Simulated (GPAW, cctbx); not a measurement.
# Bonding in Fe3Ge as X-rays see it

Question: by how much does bonding change the X-ray structure factors of Fe3Ge, and what does a routine refinement make of it?

The structure was built from the Cu3Au structure type, with a starting volume within about 10 % of a database entry's, and then relaxed; it need not be the stable form. All numbers below are calculated.

## 1. Relax the structure

The density hangs on the geometry, so cell and atoms are relaxed first, with the symmetry held. The cutoff is set higher than for the density because stress converges slowly with plane waves.

Settings: GPAW 26.7.0, PBE, 570 eV, 5×5×5 k-points, Fermi–Dirac width 0.1 eV, spin-polarised, BFGS to 0.03 eV/Å.

```text
cell
1.0
     3.647543819    0.000000000    0.000000000
     0.000000000    3.647543819    0.000000000
     0.000000000    0.000000000    3.647543819
Ge Fe
1 3
Direct
0.000000000 0.000000000 0.000000000
0.000000000 0.500000000 0.500000000
0.500000000 0.000000000 0.500000000
0.500000000 0.500000000 0.000000000
```

```console
$ OMP_NUM_THREADS=1 mpirun -n 4 gpaw python run.py > gpaw.log
```

```text
BFGS:    0      -32.048252        0.028972
cell  3.6475 3.6475 3.6475  90.00 90.00 90.00
volume 48.529 A^3, largest force 0.000 eV/A, largest stress 0.38 GPa
```

The starting cell already met the threshold. After 0 steps the volume has changed by 0.0 % and the energy by 0.000 eV; the largest stress left is 0.38 GPa. It took 16 s on 4 cores of Arm Neoverse N1 (shared host), peak memory 0.7 GiB.

Relaxed structure: Pm-3m (no. 221), a = 3.6475 Å, b = 3.6475 Å, c = 3.6475 Å, α = 90.00°, β = 90.00°, γ = 90.00°.

```csv
atom,mult.,x,y,z
Ge1,1,0,0,0
Fe1,3,0,1/2,1/2
```

## 2. Density and charge transfer

X-rays see the whole electron density, so the PAW density is rebuilt with its core regions. Subtracting spherical free atoms from the same code cancels the cores and leaves the deformation density Δρ, the part due to bonding.

Settings: PBE, 450 eV, 6×6×6 k-points, Fermi–Dirac width 0.1 eV, spin-polarised; primitive cell of 4 atoms.

```console
$ OMP_NUM_THREADS=1 mpirun -n 4 gpaw python run.py > gpaw.log
```

```text
|iter:   1|       0s |  -31.596901 | +0.40 |       |  +9.0170|
|iter:   2|       1s |  -31.594153 | -1.72 | -0.93 |  +8.9180|
|iter:   3|       3s |  -31.844953 | -1.71 | -0.96 |  +7.6187|
...
|iter:   9|       9s |  -31.855803c| -6.13 | -3.34 |  +6.4567|
|iter:  10|      10s |  -31.855790c| -7.14 | -4.00c|  +6.4578|
|iter:  11|      11s |  -31.855787c| -7.90c| -4.85c|  +6.4578|
```

```text
grid (36, 36, 36)  electrons 110.000  moved by bonding 0.672 e
deformation density beyond 0.5 A of the nuclei: max 0.229, min -0.254 e/A^3
atom        x       y       z   Voronoi charge  moment
Ge1    0.0000  0.0000  0.0000      0.169      -0.08
Fe2    0.0000  0.5000  0.5000     -0.056       2.19
Fe3    0.5000  0.0000  0.5000     -0.056       2.19
Fe4    0.5000  0.5000  0.0000     -0.056       2.19
mean inner potential of superposed free atoms 27.477 V
total magnetic moment 6.458 muB
```

Deformation density in a plane through the shortest contact of the Ge atom at the origin, in 0.01 e/Å³ (clipped at ±99); x from -1.6 to 4.2 Å, y from 2.4 down to -2.4 Å:

```text
 -2   0  -5 -11   .   .  -7  -1   0  -7   .   .  -7  -5   0  -3
 -1   0  -2   1 -18   0  -1  -1   0  -4  -8  -8  -8  -3   0  -1
 -1  -1  -1  -2  -3  -2  -1  -1  -1  -1  -1  -2  -1  -1  -1  -1
 -1  -1  -1   0   0   0   0  -1  -1  -1   0   0   0  -1  -1  -1
 -1  -1  -1  -4  -5  -5  -2  -1  -1  -1  -3  -8  -2  -2  -1  -1
 -2   0  -4  -9   .  -8  -6   0  -1  -2  11   .   7  -3   0  -1
 -3   0  -5   .   .   .  -7   0  -2 -11   .   .   .  -7   0  -2
 -2   0  -4  -9   .  -8  -6   0  -1  -2  11   .   7  -3   0  -1
 -1  -1  -1  -4  -5  -5  -2  -1  -1  -1  -3  -8  -2  -2  -1  -1
 -1  -1  -1   0   0   0   0  -1  -1  -1   0   0   0  -1  -1  -1
 -1  -1  -1  -2  -3  -2  -1  -1  -1  -1  -1  -2  -1  -1  -1  -1
 -1   0  -2   1 -18   0  -1  -1   0  -4  -8  -8  -8  -3   0  -1
 -2   0  -5 -11   .   .  -7  -1   0  -7   .   .  -7  -5   0  -3
```

Atoms in or within 0.15 Å of the plane: Ge (0.0, 0.0), Fe (2.6, 0.0) Å. Dots mark points within about 0.45 Å of a nucleus; large values next to them are atomic features.

Fe gains most (-0.06 e) and Ge loses most (+0.17 e), which isn't the order of electronegativity: valence and coordination count too, and Voronoi cells cut space at the midplane whatever the atoms' sizes. Such charges fall far short of formal ones, since overlapping free atoms already put density on their neighbours. Along the shortest contact from the Ge atom at the map's origin, Ge–Fe at 2.58 Å, Δρ is 0.00 e/Å³ at the midpoint: little piles up between the atoms. At the midpoints of other shortest contacts it is +0.03 (Fe–Fe, 2.58 Å) e/Å³. Point values carry grid noise of about 0.01 e/Å³. The cell's moment is 6.46 μB; the largest inside an atomic sphere is 2.19 μB. The run needed 11 iterations, 19 s.

## 3. From the density to structure factors

The Fourier components of Δρ, added to those of the free atoms, give the static X-ray structure factors; the Mott–Bethe relation turns them into the Fourier components V of the potential that fast electrons feel.

```text
static structure factors of the conventional cell: F in electrons, V (Mott-Bethe) in volts
   h  k  l      d  |F| table  |F| free   |F| DFT   change   |V| free  |V| DFT  change %
   0  1  0  3.6475     5.721     5.743     5.536   -0.207     0.323    0.583     80.5
   0  1  1  2.5792     5.523     5.605     5.525   -0.080     0.248    0.299     20.4
   1  1  1  2.1059    80.566    80.209    80.132   -0.077    12.479   12.511      0.3
   0  2  0  1.8238    75.699    75.331    75.106   -0.225    10.891   10.962      0.6
   0  2  1  1.6312     5.402     5.401     5.424    0.024     0.151    0.145     -4.0
   1  2  1  1.4891     5.361     5.341     5.341    0.001     0.138    0.138     -0.1
   0  2  2  1.2896    61.911    61.765    61.824    0.059     7.577    7.567     -0.1
   1  2  2  1.2158     5.150     5.110     5.070   -0.040     0.124    0.130      4.5
   0  3  0  1.2158     5.150     5.110     5.058   -0.052     0.124    0.132      5.8
   0  3  1  1.1534     5.060     5.016     5.041    0.025     0.124    0.121     -2.6
   1  3  1  1.0998    54.938    54.886    54.901    0.015     6.296    6.294     -0.0
   2  2  2  1.0529    53.018    52.987    53.040    0.054     5.970    5.965     -0.1
   0  3  2  1.0116     4.751     4.696     4.767    0.071     0.126    0.119     -5.5
   1  3  2  0.9748     4.640     4.581     4.668    0.087     0.127    0.120     -6.1
```

The largest X-ray change is -0.23 e on 020, 0.3 % of |F|. For electrons V goes as (Z − F)/g², so a change of F counts against Z − F, which is small at low angle and wherever the atoms' terms cancel: |V| of 010 moves by +80.5 % (0.32 to 0.58 V) against -3.6 % in |F|. The last three rows still change by up to 0.09 e, so the effect has not died out in this range. The tabulated Hartree–Fock atoms differ from the free DFT atoms by up to 0.37 e, so the choice of reference atom matters too.

## 4. What a spherical-atom refinement makes of it

Routine crystallography fits spherical atoms. To see the bias, intensities are simulated from tabulated atoms plus the DFT change ΔF, so that bonding alone can misfit (3190 reflections of the full sphere, merged to the counts below, to 0.4 Å, 1.5 % proportional noise plus counting noise, assumed isotropic U as listed, Δρ smeared by the mean U) and refined with cctbx over different ranges.

| range | data | R1 | GooF | U Ge1 (true 0.0053) | U Fe1 (true 0.0057) | largest shift (Å) | Δρ max, min (e/Å³) |
| --- | --- | --- | --- | --- | --- | --- | --- |
| all data | 113 | 0.0050 | 1.28 | 0.0053 | 0.0057 | 0.0000 | 0.17, -0.43 |
| low resolution, d > 0.84 | 19 | 0.0032 | 1.18 | 0.0047 | 0.0052 | 0.0000 | 0.07, -0.10 |
| high order, d < 0.75 | 90 | 0.0052 | 1.19 | 0.0053 | 0.0057 | 0.0000 | 0.24, -0.31 |
| occupancies free, d > 0.7 | 30 | 0.0042 | 1.38 | 0.0051 | 0.0057 | 0.0000 | 0.09, -0.14 |

With all data GooF is 1.28, so at this noise the bonding hardly shows; the top residual peak, near noise level, lies 0.00 Å from Fe and 2.58 Å from Fe, on the atom. No U is off by more than 3 s.u. at low resolution. Symmetry fixes every coordinate, so the shifts are zero by construction. With Ge1 held at 1 and the scale free, the other occupancies refine to Fe1 1.000(0.002), within three s.u. of full.

## 5. Answer

Bonding moves 0.67 e in the primitive cell of Fe3Ge and changes the structure factors of the conventional cell in the table above by at most 0.23 e (020, 0.3 %), and among reflections above 2 % of the strongest by up to 3.6 % (010). The shortest bond, Ge–Fe, has Δρ = 0.00 e/Å³ at its midpoint. With all data GooF is 1.28, so at this noise the bonding hardly shows. Limits: static density, frozen cores, no spin–orbit coupling; a ferromagnetic start is the only order tried, and the real ground state may be antiferromagnetic or insulating.

[Outputs are excerpts: Python notices, other lines and further rows are left out; steps that failed or that the build refused (PBEsol, TPSS) are not shown.]

[Logs are printed without paths, hosts, clocks, repeated set-up lines and the standing remarks that a program may print on its own settings, such as how far it seeks lower states.]
